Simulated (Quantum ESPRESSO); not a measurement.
# Al(111): a series in the number of layers, part 5 of 7

What law, if any, do the results for Al(111) follow against the number of layers?

Quantum ESPRESSO 7.5; plane-wave DFT, PBE, GBRV ultrasoft pseudopotentials.

So far. Step 6 (Relaxation with pw.x, 5 layers):  On the free atoms the largest force ends at 0.022 eV/Å. Step 7 (SCF with pw.x, 5 layers): Inside the slab this potential holds the local part of the pseudopotentials, which can be repulsive at the nuclei; only its value in the vacuum has a meaning of its own.

## Step 8: Relaxing the ions, 12 layers

System of this step: Al(111), 12 layers. The cell holds 12 atoms: 12 Al. Its edges and angles: a = 2.856 Å, b = 2.856 Å, c = 41.613 Å, α = 90.0°, β = 90.0°, γ = 60.0°. It derives from Al. Vacuum lies along c.

m6.relax.in

```
&control
  prefix = 'm6.relax'
  outdir = './out'
  pseudo_dir = './pseudo'
  nstep = 40
  forc_conv_thr = 0.001
  calculation = 'relax'
/
&system
  ibrav = 0
  nat = 12
  ntyp = 1
  ecutwfc = 40
  ecutrho = 200
  occupations = 'smearing'
  smearing = 'mv'
  degauss = 0.02
/
&electrons
  conv_thr = 1e-08
  mixing_beta = 0.4
  electron_maxstep = 120
  mixing_mode = 'local-TF'
/
&ions
/
ATOMIC_SPECIES
  Al  26.9815  al_pbe_v1.uspp.F.UPF
CELL_PARAMETERS angstrom
  2.85639291368519 0.00000000000000 0.00000000000000
  1.42819645684260 2.47370882644123 0.00000000000000
  0.00000000000000 0.00000000000000 41.61329998714616
ATOMIC_POSITIONS crystal
  Al  0.333333333300 0.333333333300 0.191750167208
  Al  0.666666666700 0.666666666700 0.247795591352
  Al  0.000000000000 0.000000000000 0.303841015496 0 0 0
  Al  0.333333333300 0.333333333300 0.359886439640 0 0 0
  Al  0.666666666700 0.666666666700 0.415931863784 0 0 0
  Al  0.000000000000 0.000000000000 0.471977287928 0 0 0
  Al  0.333333333300 0.333333333300 0.528022712072 0 0 0
  Al  0.666666666700 0.666666666700 0.584068136216 0 0 0
  Al  0.000000000000 0.000000000000 0.640113560360 0 0 0
  Al  0.333333333300 0.333333333300 0.696158984504 0 0 0
  Al  0.666666666700 0.666666666700 0.752204408648
  Al  0.000000000000 0.000000000000 0.808249832792
K_POINTS automatic
  12 12 1 0 0 0
```

Started as:

```bash
$ OMP_NUM_THREADS=1 mpirun -n 4 pw.x -nk 4 -in m6.relax.in > m6.relax.out
```

Output:

```text
[banner, memory and clock lines left out]
Program PWSCF v.7.5 starts
[...]
Message from routine setup:
[...]
number of electrons       =        36.00
     number of Kohn-Sham states=           22
     kinetic-energy cutoff     =      40.0000  Ry
     charge density cutoff     =     200.0000  Ry
[...]
number of k points=    19  Marzari-Vanderbilt smearing, width (Ry)=  0.0200
[...]
Dense  grid:    94433 G-vectors     FFT dimensions: (  27,  27, 360)
[...]
negative rho (up, down):  1.365E-04 0.000E+00
     Starting wfcs are   48 randomized atomic wfcs
[...]
negative rho (up, down):  4.878E-07 0.000E+00
[...]
estimated scf accuracy    <       1.06350998 Ry
[...]
negative rho (up, down):  4.309E-03 0.000E+00
[...]
estimated scf accuracy    <       0.72447648 Ry
[...]
estimated scf accuracy    <       0.05014082 Ry
[...]
estimated scf accuracy    <       0.04838232 Ry
[...]
negative rho (up, down):  1.617E-04 0.000E+00
[...]
estimated scf accuracy    <       0.01499114 Ry
[...]
negative rho (up, down):  1.273E-04 0.000E+00
[...]
estimated scf accuracy    <       0.04139078 Ry
[...]
negative rho (up, down):  3.886E-06 0.000E+00
[...]
estimated scf accuracy    <       0.06520345 Ry
[...]
negative rho (up, down):  1.180E-03 0.000E+00
[...]
estimated scf accuracy    <       0.11118392 Ry
[...]
negative rho (up, down):  5.833E-03 0.000E+00
[...]
estimated scf accuracy    <       0.09262030 Ry
[...]
negative rho (up, down):  5.297E-03 0.000E+00
[...]
estimated scf accuracy    <       0.03917308 Ry
[...]
negative rho (up, down):  1.648E-03 0.000E+00
[...]
estimated scf accuracy    <       0.01658934 Ry
[...]
negative rho (up, down):  1.105E-03 0.000E+00
[...]
estimated scf accuracy    <       0.01521295 Ry
[...]
negative rho (up, down):  4.475E-04 0.000E+00
[...]
estimated scf accuracy    <       0.00321919 Ry
[...]
negative rho (up, down):  2.249E-04 0.000E+00
[...]
estimated scf accuracy    <       0.00052238 Ry
[...]
negative rho (up, down):  1.418E-04 0.000E+00
[...]
estimated scf accuracy    <       0.00116138 Ry
[...]
negative rho (up, down):  1.653E-04 0.000E+00
[...]
estimated scf accuracy    <       0.00018765 Ry
[...]
negative rho (up, down):  1.617E-04 0.000E+00
[...]
estimated scf accuracy    <       0.00004273 Ry
[...]
negative rho (up, down):  1.752E-04 0.000E+00
[...]
estimated scf accuracy    <       0.00006090 Ry
[...]
negative rho (up, down):  1.848E-04 0.000E+00
[...]
estimated scf accuracy    <       0.00004750 Ry
[...]
negative rho (up, down):  1.844E-04 0.000E+00
[...]
estimated scf accuracy    <       0.00000388 Ry
[...]
negative rho (up, down):  1.776E-04 0.000E+00
[...]
estimated scf accuracy    <       0.00000799 Ry
[...]
negative rho (up, down):  1.733E-04 0.000E+00
[...]
estimated scf accuracy    <       0.00000042 Ry
[...]
negative rho (up, down):  1.717E-04 0.000E+00
[...]
estimated scf accuracy    <       0.00000089 Ry
[...]
negative rho (up, down):  1.630E-04 0.000E+00
[...]
estimated scf accuracy    <       0.00000020 Ry
[...]
negative rho (up, down):  1.640E-04 0.000E+00
[...]
estimated scf accuracy    <       0.00000035 Ry
[...]
negative rho (up, down):  1.625E-04 0.000E+00
[...]
estimated scf accuracy    <       0.00000006 Ry
[...]
negative rho (up, down):  1.623E-04 0.000E+00
[...]
estimated scf accuracy    <       0.00000005 Ry
[...]
negative rho (up, down):  1.622E-04 0.000E+00
[...]
estimated scf accuracy    <       0.00000003 Ry
[...]
negative rho (up, down):  1.619E-04 0.000E+00
[...]
estimated scf accuracy    <       0.00000002 Ry
[...]
negative rho (up, down):  1.614E-04 0.000E+00
[...]
the Fermi energy is     4.0802 ev
!    total energy              =     -80.43462228 Ry
     estimated scf accuracy    <          3.8E-09 Ry
     smearing contrib. (-TS)   =       0.00049537 Ry
     internal energy E=F+TS    =     -80.43511766 Ry
[...]
one-electron contribution =    -874.13859642 Ry
     hartree contribution      =     449.91108957 Ry
     xc contribution           =     -51.36385074 Ry
     ewald contribution        =     395.15623993 Ry
     convergence has been achieved in  30 iterations
     negative rho (up, down):  1.614E-04 0.000E+00
[...]
Total force =     0.005018     Total SCF correction =     0.000089
[...]
negative rho (up, down):  1.613E-04 0.000E+00
[...]
negative rho (up, down):  1.618E-04 0.000E+00
[...]
estimated scf accuracy    <       0.00000786 Ry
[...]
negative rho (up, down):  1.644E-04 0.000E+00
[...]
estimated scf accuracy    <       0.00000459 Ry
[...]
negative rho (up, down):  1.636E-04 0.000E+00
[...]
estimated scf accuracy    <       0.00000073 Ry
[...]
negative rho (up, down):  1.635E-04 0.000E+00
[...]
estimated scf accuracy    <       0.00000004 Ry
[...]
negative rho (up, down):  1.637E-04 0.000E+00
[...]
estimated scf accuracy    <       0.00000004 Ry
[...]
negative rho (up, down):  1.637E-04 0.000E+00
[...]
estimated scf accuracy    <       0.00000005 Ry
[...]
negative rho (up, down):  1.637E-04 0.000E+00
[...]
estimated scf accuracy    <       0.00000005 Ry
[...]
negative rho (up, down):  1.632E-04 0.000E+00
[...]
estimated scf accuracy    <       0.00000072 Ry
[...]
negative rho (up, down):  1.631E-04 0.000E+00
[...]
estimated scf accuracy    <       0.00000004 Ry
[...]
negative rho (up, down):  1.625E-04 0.000E+00
[...]
estimated scf accuracy    <       0.00000003 Ry
[...]
negative rho (up, down):  1.620E-04 0.000E+00
[...]
estimated scf accuracy    <       0.00000001 Ry
[...]
negative rho (up, down):  1.614E-04 0.000E+00
[...]
the Fermi energy is     4.0806 ev
!    total energy              =     -80.43464589 Ry
     estimated scf accuracy    <          8.4E-09 Ry
     smearing contrib. (-TS)   =       0.00049594 Ry
     internal energy E=F+TS    =     -80.43514183 Ry
[...]
one-electron contribution =    -874.10487448 Ry
     hartree contribution      =     449.89343574 Ry
     xc contribution           =     -51.36323414 Ry
     ewald contribution        =     395.13953105 Ry
     convergence has been achieved in  12 iterations
     negative rho (up, down):  1.614E-04 0.000E+00
[...]
Total force =     0.004400     Total SCF correction =     0.000108
[...]
negative rho (up, down):  1.608E-04 0.000E+00
[...]
estimated scf accuracy    <       0.00000024 Ry
[...]
negative rho (up, down):  1.610E-04 0.000E+00
[...]
estimated scf accuracy    <          1.4E-09 Ry
[...]
negative rho (up, down):  1.612E-04 0.000E+00
[...]
estimated scf accuracy    <          1.2E-09 Ry
[...]
negative rho (up, down):  1.613E-04 0.000E+00
[...]
estimated scf accuracy    <          3.0E-09 Ry
[...]
negative rho (up, down):  1.614E-04 0.000E+00
[...]
estimated scf accuracy    <          6.8E-10 Ry
[...]
negative rho (up, down):  1.615E-04 0.000E+00
[...]
the Fermi energy is     4.0813 ev
!    total energy              =     -80.43469342 Ry
     estimated scf accuracy    <          9.7E-11 Ry
     smearing contrib. (-TS)   =       0.00049776 Ry
     internal energy E=F+TS    =     -80.43519118 Ry
[...]
one-electron contribution =    -873.98942595 Ry
     hartree contribution      =     449.83711983 Ry
     xc contribution           =     -51.36160012 Ry
     ewald contribution        =     395.07871505 Ry
     convergence has been achieved in  18 iterations
     negative rho (up, down):  1.615E-04 0.000E+00
[...]
Total force =     0.002800     Total SCF correction =     0.000003
[...]
negative rho (up, down):  1.615E-04 0.000E+00
[...]
negative rho (up, down):  1.588E-04 0.000E+00
[...]
estimated scf accuracy    <       0.00004669 Ry
[...]
negative rho (up, down):  1.552E-04 0.000E+00
[...]
estimated scf accuracy    <       0.00003355 Ry
[...]
negative rho (up, down):  1.572E-04 0.000E+00
[...]
estimated scf accuracy    <       0.00000745 Ry
[...]
negative rho (up, down):  1.562E-04 0.000E+00
[...]
estimated scf accuracy    <       0.00000080 Ry
[...]
negative rho (up, down):  1.562E-04 0.000E+00
[...]
estimated scf accuracy    <       0.00000384 Ry
[...]
negative rho (up, down):  1.588E-04 0.000E+00
[...]
estimated scf accuracy    <       0.00000694 Ry
[...]
negative rho (up, down):  1.596E-04 0.000E+00
[...]
estimated scf accuracy    <       0.00000057 Ry
[...]
negative rho (up, down):  1.595E-04 0.000E+00
[...]
estimated scf accuracy    <       0.00000024 Ry
[...]
negative rho (up, down):  1.596E-04 0.000E+00
[...]
estimated scf accuracy    <       0.00000025 Ry
[...]
negative rho (up, down):  1.596E-04 0.000E+00
[...]
estimated scf accuracy    <       0.00000023 Ry
[...]
negative rho (up, down):  1.593E-04 0.000E+00
[...]
estimated scf accuracy    <       0.00000023 Ry
[...]
negative rho (up, down):  1.599E-04 0.000E+00
[...]
estimated scf accuracy    <       0.00000026 Ry
[...]
negative rho (up, down):  1.614E-04 0.000E+00
[...]
estimated scf accuracy    <       0.00000013 Ry
[...]
negative rho (up, down):  1.612E-04 0.000E+00
[...]
estimated scf accuracy    <       0.00000021 Ry
[...]
negative rho (up, down):  1.614E-04 0.000E+00
[...]
estimated scf accuracy    <       0.00000002 Ry
[...]
negative rho (up, down):  1.614E-04 0.000E+00
[...]
estimated scf accuracy    <       0.00000001 Ry
[...]
negative rho (up, down):  1.617E-04 0.000E+00
[...]
estimated scf accuracy    <       0.00000002 Ry
[...]
negative rho (up, down):  1.618E-04 0.000E+00
[...]
estimated scf accuracy    <       0.00000003 Ry
[...]
negative rho (up, down):  1.612E-04 0.000E+00
[...]
estimated scf accuracy    <       0.00000002 Ry
[...]
negative rho (up, down):  1.613E-04 0.000E+00
[...]
estimated scf accuracy    <          5.1E-09 Ry
[...]
negative rho (up, down):  1.615E-04 0.000E+00
[...]
estimated scf accuracy    <          2.9E-09 Ry
[...]
negative rho (up, down):  1.616E-04 0.000E+00
[...]
the Fermi energy is     4.0820 ev
!    total energy              =     -80.43471771 Ry
     estimated scf accuracy    <          2.3E-11 Ry
     smearing contrib. (-TS)   =       0.00049977 Ry
     internal energy E=F+TS    =     -80.43521748 Ry
[...]
one-electron contribution =    -873.85441091 Ry
     hartree contribution      =     449.77072687 Ry
     xc contribution           =     -51.36014053 Ry
     ewald contribution        =     395.00860709 Ry
     convergence has been achieved in  22 iterations
     negative rho (up, down):  1.616E-04 0.000E+00
[...]
Total force =     0.001570     Total SCF correction =     0.000002
[...]
negative rho (up, down):  1.618E-04 0.000E+00
[...]
negative rho (up, down):  1.587E-04 0.000E+00
[...]
estimated scf accuracy    <       0.00005212 Ry
[...]
negative rho (up, down):  1.546E-04 0.000E+00
[...]
estimated scf accuracy    <       0.00003696 Ry
[...]
negative rho (up, down):  1.566E-04 0.000E+00
[...]
estimated scf accuracy    <       0.00000259 Ry
[...]
negative rho (up, down):  1.570E-04 0.000E+00
[...]
estimated scf accuracy    <       0.00000247 Ry
[...]
negative rho (up, down):  1.547E-04 0.000E+00
[...]
estimated scf accuracy    <       0.00000184 Ry
[...]
negative rho (up, down):  1.626E-04 0.000E+00
[...]
estimated scf accuracy    <       0.00000739 Ry
[...]
negative rho (up, down):  1.608E-04 0.000E+00
[...]
estimated scf accuracy    <       0.00000127 Ry
[...]
negative rho (up, down):  1.609E-04 0.000E+00
[...]
estimated scf accuracy    <       0.00000004 Ry
[...]
negative rho (up, down):  1.610E-04 0.000E+00
[...]
estimated scf accuracy    <       0.00000008 Ry
[...]
negative rho (up, down):  1.621E-04 0.000E+00
[...]
estimated scf accuracy    <       0.00000003 Ry
[...]
negative rho (up, down):  1.619E-04 0.000E+00
[...]
estimated scf accuracy    <       0.00000033 Ry
[...]
negative rho (up, down):  1.616E-04 0.000E+00
[...]
estimated scf accuracy    <       0.00000019 Ry
[...]
negative rho (up, down):  1.616E-04 0.000E+00
[...]
estimated scf accuracy    <          2.6E-09 Ry
[...]
negative rho (up, down):  1.617E-04 0.000E+00
[...]
estimated scf accuracy    <          6.9E-09 Ry
[...]
negative rho (up, down):  1.618E-04 0.000E+00
[...]
estimated scf accuracy    <          3.8E-09 Ry
[...]
negative rho (up, down):  1.618E-04 0.000E+00
[...]
estimated scf accuracy    <          2.3E-09 Ry
[...]
negative rho (up, down):  1.619E-04 0.000E+00
[...]
estimated scf accuracy    <          5.2E-10 Ry
[...]
negative rho (up, down):  1.619E-04 0.000E+00
[...]
estimated scf accuracy    <          1.2E-09 Ry
[...]
negative rho (up, down):  1.619E-04 0.000E+00
[...]
estimated scf accuracy    <          1.0E-09 Ry
[...]
negative rho (up, down):  1.619E-04 0.000E+00
[...]
estimated scf accuracy    <          1.2E-09 Ry
[...]
negative rho (up, down):  1.619E-04 0.000E+00
[...]
estimated scf accuracy    <          8.8E-10 Ry
[...]
negative rho (up, down):  1.619E-04 0.000E+00
[...]
estimated scf accuracy    <          8.8E-10 Ry
[...]
negative rho (up, down):  1.619E-04 0.000E+00
[...]
estimated scf accuracy    <          7.9E-10 Ry
[...]
negative rho (up, down):  1.619E-04 0.000E+00
[...]
estimated scf accuracy    <          4.1E-10 Ry
[...]
negative rho (up, down):  1.620E-04 0.000E+00
[...]
the Fermi energy is     4.0828 ev
!    total energy              =     -80.43472807 Ry
     estimated scf accuracy    <          3.0E-11 Ry
     smearing contrib. (-TS)   =       0.00050274 Ry
     internal energy E=F+TS    =     -80.43523081 Ry
[...]
one-electron contribution =    -873.64654523 Ry
     hartree contribution      =     449.66808049 Ry
     xc contribution           =     -51.35840491 Ry
     ewald contribution        =     394.90163885 Ry
     convergence has been achieved in  25 iterations
     negative rho (up, down):  1.620E-04 0.000E+00
[...]
Total force =     0.000961     Total SCF correction =     0.000009
[...]
```

The job ended after 5.7 min (4 MPI ranks of Arm Neoverse V1, shared host; peak memory 0.58 GiB).

Relaxation path:

```csv
step,energy less that of the first step (eV),largest force (eV/Å)
1,0.0000,0.0655
2,-0.0003,0.0589
3,-0.0006,0.0518
4,-0.0010,0.0416
5,-0.0013,0.0271
6,-0.0014,0.0134
```

The atoms that moved most (Å):

```csv
atom,dx,dy,dz,length
Al1,0.000,0.000,-0.012,0.012
Al12,0.000,0.000,0.012,0.012
Al11,0.000,0.000,-0.010,0.010
Al2,0.000,0.000,0.010,0.010
```

 On the free atoms the largest force ends at 0.013 eV/Å.

Read from the output:

* free energy: -1094.3702 eV
* Fermi energy: 4.083 eV

## Step 9: Ground state, 12 layers

m6.esm.in

```
&control
  prefix = 'm6.esm'
  outdir = './out'
  pseudo_dir = './pseudo'
  calculation = 'scf'
  tprnfor = .true.
/
&system
  ibrav = 0
  nat = 12
  ntyp = 1
  ecutwfc = 40
  ecutrho = 200
  occupations = 'smearing'
  smearing = 'mv'
  degauss = 0.02
  assume_isolated = 'esm'
  esm_bc = 'bc1'
/
&electrons
  conv_thr = 1e-08
  mixing_beta = 0.25
  electron_maxstep = 160
  mixing_mode = 'local-TF'
  mixing_ndim = 12
/
ATOMIC_SPECIES
  Al  26.9815  al_pbe_v1.uspp.F.UPF
CELL_PARAMETERS angstrom
  2.85639291368519 0.00000000000000 0.00000000000000
  1.42819645684260 2.47370882644123 0.00000000000000
  0.00000000000000 0.00000000000000 41.61329998714616
ATOMIC_POSITIONS crystal
  Al  0.333333333300 0.333333333300 -0.308547525200
  Al  0.666666666700 0.666666666700 -0.251964453500
  Al  0.000000000000 0.000000000000 -0.196158984500
  Al  0.333333333300 0.333333333300 -0.140113560400
  Al  0.666666666700 0.666666666700 -0.084068136200
  Al  0.000000000000 0.000000000000 -0.028022712100
  Al  0.333333333300 0.333333333300 0.028022712100
  Al  0.666666666700 0.666666666700 0.084068136200
  Al  0.000000000000 0.000000000000 0.140113560400
  Al  0.333333333300 0.333333333300 0.196158984500
  Al  0.666666666700 0.666666666700 0.251964453500
  Al  0.000000000000 0.000000000000 0.308547525200
K_POINTS automatic
  12 12 1 0 0 0
```

Started as:

```bash
$ OMP_NUM_THREADS=1 mpirun -n 4 pw.x -nk 4 -in m6.esm.in > m6.esm.out
```

Output:

```text
[banner, memory and clock lines left out]
Program PWSCF v.7.5 starts
[...]
Message from routine setup:
[...]
number of electrons       =        36.00
     number of Kohn-Sham states=           22
     kinetic-energy cutoff     =      40.0000  Ry
     charge density cutoff     =     200.0000  Ry
[...]
number of k points=    19  Marzari-Vanderbilt smearing, width (Ry)=  0.0200
[...]
Dense  grid:    94433 G-vectors     FFT dimensions: (  27,  27, 360)
[...]
negative rho (up, down):  1.368E-04 0.000E+00
     Starting wfcs are   48 randomized atomic wfcs
[...]
negative rho (up, down):  2.702E-06 0.000E+00
[...]
estimated scf accuracy    <       0.80006949 Ry
[...]
estimated scf accuracy    <       0.77795129 Ry
[...]
negative rho (up, down):  5.160E-03 0.000E+00
[...]
estimated scf accuracy    <       0.22056974 Ry
[...]
estimated scf accuracy    <       0.03027276 Ry
[...]
estimated scf accuracy    <       0.02378944 Ry
[...]
estimated scf accuracy    <       0.07064624 Ry
[...]
estimated scf accuracy    <       0.06929859 Ry
[...]
estimated scf accuracy    <       0.08490357 Ry
[...]
estimated scf accuracy    <       0.07615483 Ry
[...]
estimated scf accuracy    <       0.06850769 Ry
[...]
negative rho (up, down):  1.700E-04 0.000E+00
[...]
estimated scf accuracy    <       0.02299027 Ry
[...]
negative rho (up, down):  5.668E-03 0.000E+00
[...]
estimated scf accuracy    <       0.02666433 Ry
[...]
negative rho (up, down):  1.593E-04 0.000E+00
[...]
estimated scf accuracy    <       0.00000255 Ry
[...]
negative rho (up, down):  1.607E-04 0.000E+00
[...]
estimated scf accuracy    <       0.00000141 Ry
[...]
negative rho (up, down):  1.624E-04 0.000E+00
[...]
estimated scf accuracy    <       0.00000029 Ry
[...]
negative rho (up, down):  1.634E-04 0.000E+00
[...]
estimated scf accuracy    <       0.00000026 Ry
[...]
negative rho (up, down):  1.643E-04 0.000E+00
[...]
estimated scf accuracy    <       0.00000023 Ry
[...]
negative rho (up, down):  1.660E-04 0.000E+00
[...]
estimated scf accuracy    <       0.00000004 Ry
[...]
negative rho (up, down):  1.637E-04 0.000E+00
[...]
estimated scf accuracy    <       0.00000036 Ry
[...]
negative rho (up, down):  1.634E-04 0.000E+00
[...]
estimated scf accuracy    <       0.00000019 Ry
[...]
negative rho (up, down):  1.631E-04 0.000E+00
[...]
estimated scf accuracy    <       0.00000004 Ry
[...]
negative rho (up, down):  1.620E-04 0.000E+00
[...]
the Fermi energy is    -4.0236 ev
!    total energy              =     -80.43472781 Ry
     estimated scf accuracy    <          3.2E-09 Ry
     smearing contrib. (-TS)   =       0.00050271 Ry
     internal energy E=F+TS    =     -80.43523052 Ry
[...]
one-electron contribution =   11407.75716402 Ry
     hartree contribution      =   -5701.75642299 Ry
     xc contribution           =     -51.35840677 Ry
     ewald contribution        =   -5735.07756478 Ry
     convergence has been achieved in 117 iterations
     negative rho (up, down):  1.620E-04 0.000E+00
[...]
Total force =     0.002901     Total SCF correction =     0.000096
[...]
```

Run time: 6.3 min. Hardware: 4 MPI ranks; peak memory 0.58 GiB.

Read from the output:

* Fermi energy: -4.024 eV
* vacuum line at the lower end of the cell, over the Fermi level: 4.024 eV
* vacuum line at the upper end of the cell, over the Fermi level: 4.024 eV

Inside the slab this potential holds the local part of the pseudopotentials, which can be repulsive at the nuclei; only its value in the vacuum has a meaning of its own.

[end of part 5 of 7]

[Logs are printed without paths, hosts, clocks, repeated set-up lines and the standing remarks that a program may print on its own settings, such as how far it seeks lower states.]

[Hosts, paths, dates, database ids (printed as entryN), source tags and the programs' standing remarks are cut or masked in the printed files.]

[Maps of the electrostatic potential energy from the unnamed code leave out the sawtooth potential of an applied field or a dipole correction, so their vacuum need not be flat; planar profiles and work functions include it.]
